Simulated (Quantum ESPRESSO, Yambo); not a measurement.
Two runs on SnSe2 (1T monolayer).

The cell holds 3 atoms: 1 Sn and 2 Se. Cell: a = 3.872 Å, b = 3.872 Å, c = 15.000 Å, α = 90.0°, β = 90.0°, γ = 120.0°. Vacuum lies along c.

```xyz
3
Lattice="3.8717 0.0000 0.0000 -1.9358 3.3529 0.0000 0.0000 0.0000 15.0000" Properties=species:S:1:pos:R:3
Sn    0.0000    0.0000    7.5000
Se    0.0000    2.2353    9.0964
Se    1.9358    1.1176    5.9036
```

The structure was relaxed with PBE. The runs that relaxed it are not among those shown.

The first (Yambo, G0W0 on PBE, norm-conserving files, 6×6×1 mesh, 155 bands, screening to 108.8 eV, Godby-Needs plasmon pole) moved the gap on the mesh from 0.79 eV to 1.86 eV.

Question: What gap does the second give (Yambo, one-shot Hartree-Fock on PBE, norm-conserving files, 6×6×1 mesh, 155 bands, static)?

5.74 eV, that is +3.88 eV from the first. Without screening, exchange opens the gap far too much.

The many-body steps are scalar-relativistic: spin-orbit coupling is not in them.

Measured cost of this study's runs, whether or not they are used above (SnSe2, 3 atoms, cutoff 104 Ry), all on 8 MPI ranks of Arm Neoverse V1, shared host:

| program | run | level | k-mesh | bands | wall time |
| --- | --- | --- | --- | --- | --- |
| Quantum ESPRESSO's pw.x | SCF | PBE | 9×9×1 | – | 46 s |
| Quantum ESPRESSO's pw.x | states at fixed density | PBE | 6×6×1 | 293 | 1.7 min |

Each time is that of one step. Some steps read the files of earlier runs, which need not all be listed here.

[Paths, hosts, dates, memory and timing lines, banners, echoed tables and standing remarks are left out of the program output.]

[Logs are printed without paths, hosts, clocks, repeated set-up lines and the standing remarks that a program may print on its own settings, such as how far it seeks lower states.]

[Runs of the session that timed out or met a known fault of the program may be left out.]

[Hosts, paths, dates, database ids (printed as entryN), source tags and the programs' standing remarks are cut or masked in the printed files.]

[This study's Quantum ESPRESSO runs used version 7.5.]
